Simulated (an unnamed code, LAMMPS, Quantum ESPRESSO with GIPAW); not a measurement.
# Si9B4Na6O27: which units give the 11B lines?

The model is a borosilicate glass of 46 atoms, Si9B4Na6O27, relaxed by DFT. Its 11B parameters were calculated by GIPAW (PBE, shifts against BF3·OEt2), field gradients by PAW.

Simulated spectrum: 11B fast MAS, 14.1 T (192.6 MHz), central transition to second order, lines broadened by 1.2 ppm; rigid lattice, with dipolar and J couplings and satellite transitions left out.

δ (ppm), intensity and a bar:
```
     21.1       0.00 
     20.2       0.00 
     19.3       0.00 
     18.5       0.00 
     17.6       0.00 
     16.7       0.00 
     15.9       0.01 
     15.0       0.05 #
     14.2       0.06 ##
     13.3       0.08 ##
     12.4       0.10 ###
     11.6       0.13 ####
     11.0       0.14 ####
     10.7       0.13 ####
      9.9       0.09 ###
      9.0       0.05 ##
      8.1       0.04 #
      7.3       0.03 #
      6.4       0.02 #
      5.5       0.01 
      4.7       0.00 
      3.8       0.00 
      3.0       0.00 
      2.1       0.01 
      1.2       0.01 
      0.4       0.06 ##
     -0.5       0.42 #############
     -0.8       0.51 ###############
     -1.4       0.30 #########
     -2.2       0.16 #####
     -3.1       0.90 ###########################
     -3.3       1.00 ##############################
     -3.9       0.48 ##############
     -4.8       0.05 #
     -5.7       0.02 
     -6.5       0.01 
     -7.4       0.00 
     -8.2       0.00 
     -9.0       0.00
```

Well-separated maxima, weaker and overlapping ones left out (ppm: height): 11.0: 0.14, -0.8: 0.51, -3.3: 1.00.

```
line  δ_iso (ppm)  span on the shift scale (ppm)  |C_Q| (MHz)   η_Q
   1         15.6                           82.5         2.30  0.75
   2         -0.7                           11.7         0.25  0.93
   3         -3.2                            7.0         0.38  0.48
   4         -3.3                            7.5         0.36  0.38
```

Q: Sort the B atoms by their surroundings.

In the model: B[3]: line 1; B[4]: lines 2, 3, 4. The classes stand apart in shift or in quadrupolar coupling.

```
atom  surroundings         further  mean bond (Å)  bridge angle (°)  δ_iso (ppm)
 B11          B[3]       next 2 Si          1.393               122         15.6
 B10          B[4]       next 4 Si          1.487               123         -0.7
 B12          B[4]  next 1 B, 3 Si          1.479               138         -3.2
 B13          B[4]  next 1 B, 3 Si          1.480               139         -3.3
```

Higher coordination shields B: the mean shift drops by 18 ppm for each further neighbour, judged on single atoms in some classes. Planar BO3 has the far larger coupling (P_Q 2.5 against 0.3 MHz), which broadens its line and pulls it towards the narrow BO4 line, the more so the weaker the magnet. The shares of structural units belong to this one small cell, cooled at 10 K/ps, and are not those of a real glass; strain and the lack of motion tend to raise C_Q of tetrahedral and modifier sites. The response used a single k-point, (¼, ¼, ¼). In tests on three oxide cells of about 25 atoms that left errors of 1 to 3.5 ppm on Si and Al, under 1 ppm on B, Li and H and 5 to 12 ppm on O (r.m.s., against a shifted 2×2×2 mesh); other nuclei were not tested. Spans missed by up to 10 ppm on Si and Al and by tens of ppm on O, so none are given for anions. The reference line of 11B has a scatter of 0.19 ppm.

Wall times in the study that this comes from, which may hold more runs than are used here (PBE, Na6Si9B4O27, 46 atoms), on shared hosts:

| program | run | k-mesh | cutoff | hardware | wall time |
| --- | --- | --- | --- | --- | --- |
| unnamed code | SCF and fields at the nuclei | 2×2×2 | 420 eV | 4 threads of Arm Neoverse V1 | 35 s |

Each time is that of one step. Some steps read the files of earlier runs, which need not all be listed here.

[Logs are printed without paths, hosts, clocks, repeated set-up lines and the standing remarks that a program may print on its own settings, such as how far it seeks lower states.]

[Hosts, paths, dates, database ids (printed as entryN), source tags and the programs' standing remarks are cut or masked in the printed files.]

[Where a shifted k mesh is named, it is that of the shielding runs; field gradients and relaxations by the unnamed code can have run on the unshifted mesh.]

[This study's Quantum ESPRESSO runs used a patched development version (8.0dev).]
